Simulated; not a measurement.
# Scatterers in a linear Pt chain

Wanted: T(E), conductance and thermopower of the chain with each of a few defects.

Main program and level: unnamed code; DFT PBE, plane waves, PAW; relaxation of a chain's period, in the first sound run; inputs show where later runs differ.

## (1) Starting point

The cell holds 1 atom: 1 Pt. Cell: a = 7.500 Å, b = 7.500 Å, c = 2.530 Å, α = 90.0°, β = 90.0°, γ = 90.0°. Vacuum lies along a and b. The structure's axis is c.

## (2) The relaxed wire

Band widths follow the bond lengths, so the chain is relaxed first. The atoms and the third cell vector are free; the box across stays fixed as vacuum. Moments are seeded so that a magnetic state can form if it lies lower. A Fermi-Dirac smearing is set since the result may be a metal. The pressure printed is a third of the stress's trace over the whole box, vacuum included; only the stress along the axis is relaxed.

input.yaml

```yaml
crystal:
  lattice:
    - [7.5, 0.0, 0.0]
    - [0.0, 7.5, 0.0]
    - [0.0, 0.0, 2.5296]
  atoms:
    - { symbol: Pt, position: [0.5, 0.5, 0.0], spin: 0.6 }
magnetization:
  spin_polarized: true
kpoints:
  mp_grid: { grid: [1, 1, 32] }
scf:
  occupations: { method: fermi_dirac, width: 0.05 }
hamiltonian:
  xc: pbe
relax:
  cell: { fix: [a, b, alpha, beta, gamma] }
  max_steps: 60
```

Launch:

```
$ dft run input.yaml --threads 4 --pin off --max-ram 8192MiB --backend cpu --events-out ev --progress --plain --runs-dir out
```

Numbers of over 12 decimals in the logs are rounded to 6 here.

The program printed:

```text
Engine: dft, x86_64-unknown-linux-gnu
Pseudopotentials: kind: paw
Pseudopotential: Pt, paw, valence charge 18, recommended cutoff 420 eV (normal), Pt.paw
Functional definition: PBE
  parameter kappa = 0.804
  parameter beta = 0.066725
  exchange = pbe_x(kappa = kappa, mu = beta*pi^2/3)
  correlation = pbe_c(beta = beta)
Crystal: 1 atoms, lattice volume = 142.290 Å³
Basis set: ecut = 420 eV, 2777 PW (Γ), exchange–correlation on 108×108×36 points (8 copies of the dense FFT grid, shifted against one another)
Bands: 14, of which v1, the nominal top of the filled ones, is band 9 counted from 1 (8 counted from 0)
Symmetry: 16 space group operations
Space group: P4/mmm (ITA 123), of the structure as read, at distance tolerance 5.2e-5 Å
Magnetic group: BNS 123.339 (UNI 999), of the structure as read, at distance tolerance 5.2e-5 Å
k-points: 17 of 32
Non-local potential: Pt, projectors of the file, l = 0: 3, l = 1: 2, l = 2: 2, l = 3: 1
PAW form: soft (Blöchl's): semilocal exchange-correlation on the pseudo side does not see the compensation charge
PAW one-centre angular grid: Pt, 590 points (default); XC on 64 Gauss nodes
Initial density: superposition of atomic densities (neutral atoms: chi_scale 0, normalization atom)
Starting moments: Σ|m| = 0.6 μB on 1 of 1 site
Initial wavefunctions: pseudopotential atomic-orbital guess
Functional: x = pbe(κ = 0.804, μ = 0.219515), c = pbe(β = 0.066725)
iter 1 solved again at ethr=2.84e-3 eV; its pass at ethr=3.10e-3 eV (dr2=5.10e-1 eV) is discarded
SCF iter   1: F=—  HF=-12520.005917 eV  |F-HF|=—  |Δ(HF+E_count)|=         —  Δρ=1.17e-2 (↑1.13e-2 ↓1.17e-2)  dr2=5.11e-1  dr2_m=6.74e-3  M=0.564 μB ∫|m|=0.564 μB  β_m=0.30  ethr=2.84e-3  ⟨swp⟩=1.0  Hψ=3062  notcnv=0
Mixer restart at iter 1: flushing history
preconditioner: auto → LDOS  [metal: Δε(μ)=0.104 eV  Ē_g=7.377 eV  σ=0.050 eV  W_gap=0.46  n_scr=20 (ndim 8)  ℏωp=9.8 eV  f_vac=0.709  D(μ)=3.51/eV (n_scr^D=20)]
spin=Collinear: LDOS preconditioning applied to the charge; magnetization (m = ρ↑ − ρ↓) channel mixes plain (no charge-response kernel on spin).
SCF iter   2: F=—  HF=-12520.052017 eV  |F-HF|=—  |Δ(HF+E_count)|=   4.61e-2  Δρ=7.44e-3 (↑6.92e-3 ↓7.44e-3)  dr2=1.62e-1  dr2_m=4.71e-3  M=0.541 μB ∫|m|=0.542 μB  β_m=0.50  ethr=2.84e-3  ⟨swp⟩=2.1  Hψ=628  notcnv=0
SCF iter   3: F=—  HF=-12520.189926 eV  |F-HF|=—  |Δ(HF+E_count)|=         —  Δρ=5.05e-3 (↑4.55e-3 ↓5.05e-3)  dr2=8.17e-3  dr2_m=2.39e-2  M=0.285 μB ∫|m|=0.285 μB  β_m=0.50  ethr=9.01e-4  ⟨swp⟩=2.2  Hψ=970  notcnv=0
Mixer restart at iter 3: flushing history
SCF iter   4: F=—  HF=-12520.203514 eV  |F-HF|=—  |Δ(HF+E_count)|=   1.36e-2  Δρ=3.54e-3 (↑3.54e-3 ↓3.32e-3)  dr2=2.19e-3  dr2_m=1.35e-2  M=0.219 μB ∫|m|=0.219 μB  β_m=0.70  ethr=4.54e-5  ⟨swp⟩=2.8  Hψ=936  notcnv=0  defer=7
SCF iter   5: F=—  HF=-12520.213314 eV  |F-HF|=—  |Δ(HF+E_count)|=   9.80e-3  Δρ=1.09e-3 (↑6.78e-4 ↓1.09e-3)  dr2=6.82e-4  dr2_m=8.23e-4  M=0.088 μB ∫|m|=0.088 μB  β_m=0.75  ethr=1.22e-5  ⟨swp⟩=2.0  Hψ=943  notcnv=0  defer=8
SCF iter   6: F=—  HF=-12520.213350 eV  |F-HF|=—  |Δ(HF+E_count)|=   3.67e-5  Δρ=5.56e-4 (↑3.57e-4 ↓5.56e-4)  dr2=3.39e-5  dr2_m=2.53e-4  M=0.048 μB ∫|m|=0.048 μB  β_m=0.88  ethr=3.79e-6  ⟨swp⟩=2.1  Hψ=830  notcnv=0  defer=10
SCF iter   7: F=—  HF=-12520.213654 eV  |F-HF|=—  |Δ(HF+E_count)|=   3.04e-4  Δρ=1.55e-4 (↑1.05e-4 ↓1.55e-4)  dr2=1.95e-5  dr2_m=1.59e-5  M=0.012 μB ∫|m|=0.012 μB  β_m=0.87  ethr=1.89e-7  ⟨swp⟩=2.0  Hψ=865  notcnv=0  defer=10
SCF iter   8: F=—  HF=-12520.213621 eV  |F-HF|=—  |Δ(HF+E_count)|=   3.32e-5  Δρ=3.61e-5 (↑2.57e-5 ↓3.61e-5)  dr2=1.06e-6  dr2_m=8.58e-7  M=0.003 μB ∫|m|=0.003 μB  β_m=0.94  ethr=1.08e-7  ⟨swp⟩=2.0  Hψ=695  notcnv=0  defer=10
SCF iter   9: F=—  HF=-12520.213625 eV  |F-HF|=—  |Δ(HF+E_count)|=   4.54e-6  Δρ=1.50e-5 (↑7.51e-6 ↓1.50e-5)  dr2=1.43e-7  dr2_m=9.75e-8  M=0.001 μB ∫|m|=0.001 μB  β_m=0.91  ethr=5.86e-9  ⟨swp⟩=2.0  Hψ=752  notcnv=0  defer=10
SCF iter  10: F=—  HF=-12520.213626 eV  |F-HF|=—  |Δ(HF+E_count)|=   1.77e-7  Δρ=3.03e-6 (↑3.03e-6 ↓2.19e-6)  dr2=3.77e-9  dr2_m=6.88e-9  M=0.000 μB ∫|m|=0.000 μB  β_m=0.96  ethr=7.96e-10  ⟨swp⟩=2.1  Hψ=749  notcnv=0  defer=10
SCF iter  11: F=—  HF=-12520.213626 eV  |F-HF|=—  |Δ(HF+E_count)|=   1.21e-8  Δρ=4.01e-7 (↑4.01e-7 ↓3.68e-7)  dr2=2.04e-10  dr2_m=1.72e-10  M=0.000 μB ∫|m|=0.000 μB  β_m=0.98  ethr=2.10e-11  ⟨swp⟩=2.0  Hψ=788  notcnv=0  defer=10
SCF iter  12: F=-12520.213626 eV  HF=-12520.213626 eV  |F-HF|=1.82e-12  |Δ(HF+E_count)|=  2.11e-10  Δρ=9.73e-8 (↑5.80e-8 ↓9.73e-8)  dr2=7.32e-12  dr2_m=4.09e-12  M=-0.000 μB ∫|m|=0.000 μB  ethr=1.13e-12  ⟨swp⟩=1.0  Hψ=1379  notcnv=0
WARN: the starting moments were not kept: the SCF closed with an absolute magnetisation of 2.9e-6 μB, where they sum to 0.6 μB in size (1 site). That is at most 0.1 of that sum. Measured as dr2_m measures the in/out step, that magnetisation stands 3.5e-12 eV from none, at or under the dr2_threshold of 1.0e-7 eV: it is no larger than a step whose dr2_m would equal this threshold. The system may hold no moment; this SC [...]
SCF 1 converged in 12 iterations: F = -12520.213626 eV  dr2 = 7.32e-12
  greatest PAW one-centre occupation: 1.000 electrons in one spin orbital (limit 2), on the Pt atom at site 0 (counted from 0), in its partial waves of l = 0
relax step   1: F+E_penalty+E_count = -12520.21362560 eV  Δ(F+E_penalty+E_count) = +0.000e0 eV  max|allowed force component| = 0.000e0 eV/Å  Δτ_max = 0.0000 Å  P = -1.938 GPa  Ω = 142.290 Å³  fix = [a, b, alpha, beta, gamma]  reactions: a -0.103, b -0.103 GPa  (12 SCF iters, dr2 threshold 1.00e-7 eV, accepted)
Crystal: 1 atoms, lattice volume = 135.353 Å³
Basis set: ecut = 420 eV, 2625 PW (Γ), exchange–correlation on 108×108×36 points (8 copies of the dense FFT grid, shifted against one another)
Initial density: handed on by an earlier stage of this run
Starting moments: Σ|m| = 0.6 μB on 1 of 1 site; this step starts from the density that it was given
Initial wavefunctions: those handed on with the density
iter 1 solved again at ethr=2.70e-5 eV; its pass at ethr=3.10e-3 eV (dr2=4.86e-3 eV) is discarded
SCF iter   1: F=—  HF=-12520.399093 eV  |F-HF|=—  |Δ(HF+E_count)|=         —  Δρ=1.53e-3 (↑1.53e-3 ↓1.12e-3)  dr2=4.72e-3  dr2_m=1.10e-4  M=0.021 μB ∫|m|=0.021 μB  β_m=0.65  ethr=2.70e-5  ⟨swp⟩=1.6  Hψ=3393  notcnv=0
preconditioner: auto → LDOS  [metal: Δε(μ)=0.053 eV  Ē_g=7.984 eV  σ=0.050 eV  W_gap=0.24  n_scr=8 (ndim 8)  ℏωp=10.1 eV  f_vac=0.710  D(μ)=1.68/eV (n_scr^D=8)]
[...]
iter 6 did not close the SCF: its close was put off for a magnetic moment that had not settled (scf_convergence_deferred on its scf_iter line)
SCF iter   6: F=-12520.409228 eV  HF=-12520.409228 eV  |F-HF|=6.75e-9  |Δ(HF+E_count)|=   4.10e-8  Δρ=1.72e-6 (↑1.72e-6 ↓1.30e-6)  dr2=9.95e-10  dr2_m=2.30e-9  M=0.000 μB ∫|m|=0.000 μB  β_m=0.90  ethr=5.56e-10  ⟨swp⟩=2.1  Hψ=1577  notcnv=0
iter 7 did not close the SCF: its close was put off for a magnetic moment that had not settled (scf_convergence_deferred on its scf_iter line)
SCF iter   7: F=-12520.409228 eV  HF=-12520.409228 eV  |F-HF|=3.27e-11  |Δ(HF+E_count)|=   8.15e-9  Δρ=1.97e-7 (↑1.68e-7 ↓1.97e-7)  dr2=2.00e-11  dr2_m=2.85e-11  M=0.000 μB ∫|m|=0.000 μB  β_m=0.95  ethr=5.53e-12  ⟨swp⟩=1.0  Hψ=1411  notcnv=0
SCF iter   8: F=-12520.409228 eV  HF=-12520.409228 eV  |F-HF|=3.64e-12  |Δ(HF+E_count)|=  5.09e-11  Δρ=3.96e-8 (↑3.96e-8 ↓1.89e-8)  dr2=1.29e-12  dr2_m=6.59e-13  M=0.000 μB ∫|m|=0.000 μB  ethr=1.00e-12  ⟨swp⟩=1.0  Hψ=1108  notcnv=0
the starting moments were not kept: the SCF closed with an absolute magnetisation of 1.3e-6 μB, where they sum to 0.6 μB in size (1 site). That is at most 0.1 of that sum. Measured as dr2_m measures the in/out step, that magnetisation stands 7.5e-13 eV from none, at or under the dr2_threshold of 1.0e-7 eV: it is no larger than a step whose dr2_m would equal this threshold.
SCF 3 converged in 8 iterations: F = -12520.409228 eV  dr2 = 1.29e-12
relax step   3: F+E_penalty+E_count = -12520.40922775 eV  Δ(F+E_penalty+E_count) = -1.225e-2 eV  max|allowed force component| = 0.000e0 eV/Å  Δτ_max = 0.0000 Å  P = +0.614 GPa  Ω = 130.138 Å³  energy of the carried Pulay correction = +1.420e-3 eV  fix = [a, b, alpha, beta, gamma]  reactions: a -0.103, b -0.103 GPa  (8 SCF iters, dr2 threshold 1.00e-7 eV, accepted)
[...]
relax step   4: F+E_penalty+E_count = -12520.42194182 eV  Δ(F+E_penalty+E_count) = -1.271e-2 eV  max|allowed force component| = 0.000e0 eV/Å  Δτ_max = 0.0000 Å  P = -0.081 GPa  Ω = 132.273 Å³  energy of the carried Pulay correction = +1.169e-3 eV  fix = [a, b, alpha, beta, gamma]  reactions: a -0.104, b -0.104 GPa  (7 SCF iters, dr2 threshold 1.00e-7 eV, accepted)
Basis set: ecut = 420 eV, 2583 PW (Γ), exchange–correlation on 108×108×32 points (8 copies of the dense FFT grid, shifted against one another)
Initial wavefunctions: pseudopotential atomic-orbital guess (no wavefunctions were taken with the density)
iter 1 solved again at ethr=3.65e-7 eV; its pass at ethr=3.10e-3 eV (dr2=6.57e-5 eV) is discarded
SCF iter   1: F=—  HF=-12520.420652 eV  |F-HF|=—  |Δ(HF+E_count)|=         —  Δρ=7.94e-5 (↑7.94e-5 ↓7.94e-5)  dr2=6.37e-6  dr2_m=1.33e-11  M=-0.000 μB ∫|m|=0.000 μB  β_m=0.65  ethr=3.65e-7  ⟨swp⟩=3.2  Hψ=3826  notcnv=0
preconditioner: auto → LDOS  [metal: Δε(μ)=0.084 eV  Ē_g=8.251 eV  σ=0.050 eV  W_gap=0.37  n_scr=8 (ndim 8)  ℏωp=10.2 eV  f_vac=0.711  D(μ)=1.55/eV (n_scr^D=8)]
spin=Collinear: LDOS preconditioning applied to the charge; magnetization (m = ρ↑ − ρ↓) channel mixes plain (no charge-response kernel on spin).
SCF iter   2: F=—  HF=-12520.420658 eV  |F-HF|=—  |Δ(HF+E_count)|=   6.47e-6  Δρ=2.55e-5 (↑2.55e-5 ↓2.55e-5)  dr2=4.89e-7  dr2_m=4.44e-12  M=-0.000 μB ∫|m|=0.000 μB  β_m=0.57  ethr=3.54e-8  ⟨swp⟩=2.2  Hψ=775  notcnv=0
SCF iter   3: F=—  HF=-12520.420659 eV  |F-HF|=—  |Δ(HF+E_count)|=   6.06e-7  Δρ=6.45e-6 (↑6.45e-6 ↓6.43e-6)  dr2=4.00e-8  dr2_m=1.16e-12  M=-0.000 μB ∫|m|=0.000 μB  β_m=0.73  ethr=2.72e-9  ⟨swp⟩=2.3  Hψ=690  notcnv=0
SCF iter   4: F=—  HF=-12520.420659 eV  |F-HF|=—  |Δ(HF+E_count)|=   1.24e-7  Δρ=9.44e-7 (↑9.42e-7 ↓9.44e-7)  dr2=2.40e-9  dr2_m=1.40e-13  M=-0.000 μB ∫|m|=0.000 μB  β_m=0.69  ethr=2.22e-10  ⟨swp⟩=2.1  Hψ=660  notcnv=0
SCF iter   5: F=—  HF=-12520.420659 eV  |F-HF|=—  |Δ(HF+E_count)|=   5.65e-9  Δρ=2.47e-7 (↑2.41e-7 ↓2.47e-7)  dr2=1.65e-10  dr2_m=3.96e-14  M=-0.000 μB ∫|m|=0.000 μB  β_m=0.67  ethr=1.33e-11  ⟨swp⟩=2.6  Hψ=794  notcnv=0
SCF iter   6: F=—  HF=-12520.420659 eV  |F-HF|=—  |Δ(HF+E_count)|=   4.86e-8  Δρ=2.98e-8 (↑2.86e-8 ↓2.98e-8)  dr2=9.61e-13  dr2_m=4.14e-15  M=-0.000 μB ∫|m|=0.000 μB  β_m=0.72  ethr=1.00e-12  ⟨swp⟩=2.3  Hψ=754  notcnv=0
SCF iter   7: F=-12520.420659 eV  HF=-12520.420659 eV  |F-HF|=0.00e0  |Δ(HF+E_count)|=  7.28e-12  Δρ=6.71e-9 (↑6.71e-9 ↓6.23e-9)  dr2=9.46e-14  dr2_m=4.51e-16  M=-0.000 μB ∫|m|=0.000 μB  ethr=1.00e-12  ⟨swp⟩=3.8  Hψ=1762  notcnv=0
the starting moments were not kept: the SCF closed with an absolute magnetisation of 3.4e-8 μB, where they sum to 0.6 μB in size (1 site). That is at most 0.1 of that sum. Measured as dr2_m measures the in/out step, that magnetisation stands 5.3e-16 eV from none, at or under the dr2_threshold of 1.0e-11 eV: it is no larger than a step whose dr2_m would equal this threshold.
SCF 5 converged in 7 iterations: F = -12520.420659 eV  dr2 = 9.46e-14
relax step   5: F+E_penalty+E_count = -12520.42065865 eV  Δ(F+E_penalty+E_count) = +1.283e-3 eV  max|allowed force component| = 0.000e0 eV/Å  Δτ_max = 0.0000 Å  P = -0.081 GPa  Ω = 132.273 Å³  fix = [a, b, alpha, beta, gamma]  reactions: a -0.102, b -0.102 GPa  stress off target by 3.75e-2 GPa on what of the cell is left free  SCF on the basis re-selected at this cell (its energy is not comparable with the rows above)  (7 SCF iters)
basis re-selected at this cell: Δ(F+E_penalty+E_count) = +1.283e-3 eV, ΔP = +0.001 GPa vs the last step (what re-selecting the basis moved, of the pressure what is left beyond the Pulay correction that the steps carried, after the strain that the cell walked since its last selection, with what the two solves' SCF thresholds leave and, on support functions, any second-order correction that the steps lacked; it is no measure of the basis error at this ecutwfc). The dense FFT grid was sized anew with the basis: this SCF ran on 54×54×16 points, the steps before it on 54×54×18, so part of this shift can come from that change (see relax.cell in the input reference). [rest of the remark cut]
SCF converged after 7 iterations
Magnetization: -0.0000 μB (9.0000 up, 9.0000 down)
Absolute magnetization: 0.0000 μB (∫|ρ↑−ρ↓|, with the PAW one-centre terms)
Spin contamination: 0.0000 ħ² per cell (⟨S²⟩ above its minimum at these occupations)
Per-site moments (μB) at R_I (Å): [(-2.4234714587897762e-8, 0.970000)]
Free energy (F): -12520.420659 eV
Harris-Foulkes:  -12520.420659 eV  (|F-HF|=0.00e0)
Internal energy: -12520.408357 eV  (E = F + TS)
E sigma→0 (E₀):  -12520.414508 eV
Entropy (-TS):   -0.012301 eV (-12.301 meV/atom)
Fermi energy:    -2.799117 eV
--- Per-component energies (eV) ---
  E_band       = -575.901413
  E_kinetic    = 636.562105
  E_local      = -5406.788338  (includes V_loc(G=0)·N_el)
  E_nonlocal   = 201.842072
  E_hartree    = 2291.274947
  E_xc         = -259.005856
  E_vxc        = -298.766165  (∫ρ·V_xc dr)
  E_paw        = -9455.307256  (= ΣΔE_a)
  E_vpaw       = -291.301164  (= ΣTr[D̂ρ^β])
  E_aug_tail   = 0.000199  (compensation charges beyond the density's cutoff)
  E_ewald      = -528.986229
  E_smearing   = -0.012301  (= −TS)
  E_closure    = -0.000000  (closes the sum)
  Σ components = -12520.420659   (vs F -12520.420659, Δ=0.00e0)
--- Forces (eV/Å), atoms counted from 1 ---
  atom   1  Pt     0.00000000     0.00000000     0.00000000
  max |Σ_I F_I| component: 1.77e-28 eV/Å
--- Stress (GPa, compression-positive) ---
       -0.102381       0.000000       0.000000
        0.000000      -0.102381       0.000000
        0.000000       0.000000      -0.037548
  P = ⅓ Tr σ = -0.0808 GPa (-0.808 kbar)
--- Relaxed structure (4 steps of the walk, 4 accepted, 1 SCFs on fresh bases) ---
  F+E_penalty+E_count = -12520.42065865 eV   max|allowed force component| = 0.000e0 eV/Å   (the final SCF, on the basis selected at the relaxed cell)
  cell:  # Å, volume = 132.2728 Å³
    - [7.5, 0.0, 0.0]
    - [0.0, 7.5, 0.0]
    - [0.0, 0.0, 2.351516]
  atoms:
    - { symbol: Pt, position: [0.5, 0.5, 0.0] }
```

The job ended after 4.2 s (4 threads of Intel Xeon 6975P-C (Granite Rapids), shared host; peak memory 0.48 GiB).

Relaxation path:

```
step  energy less that of the first step (eV)  largest force component (eV/Å)  pressure (GPa)  volume (Å³)
   1                                   0.0000                          0.0000           -1.94       142.29
   2                                  -0.1833                          0.0000           -0.87       135.35
   3                                  -0.1956                          0.0000            0.61       130.14
   4                                  -0.2083                          0.0000           -0.08       132.27
  5*                                  -0.2070                          0.0000           -0.08       132.27
```

Relaxation steps marked * repeat the geometry before them on a plane-wave basis chosen anew for their cell, so energy and pressure can jump there.

```
cell as run  before  after  change
      c (Å)   2.530  2.352  -7.0 %
```

Final coordinates:

```cif
data_structure
_symmetry_space_group_name_H-M 'P 1'
_symmetry_Int_Tables_number 1
_cell_length_a 7.5000
_cell_length_b 7.5000
_cell_length_c 2.3515
_cell_angle_alpha 90.000
_cell_angle_beta 90.000
_cell_angle_gamma 90.000
_cell_volume 132.27
loop_
_atom_site_label
_atom_site_type_symbol
_atom_site_fract_x
_atom_site_fract_y
_atom_site_fract_z
_atom_site_occupancy
Pt1 Pt 0.50000 0.50000 0.00000 1
```

This step gave:

```yaml
energy_at_zero_smearing: -12520.4145 eV
cell_length_along_the_wire: 2.352 Å
```

The cell's length comes to 2.352 Å with no moment.

(Part 1 of 7 ends here.)

[Logs are printed without paths, hosts, clocks, repeated set-up lines and the standing remarks that a program may print on its own settings, such as how far it seeks lower states.]

[Hosts, paths, dates, database ids (printed as entryN), source tags and the programs' standing remarks are cut or masked in the printed files.]
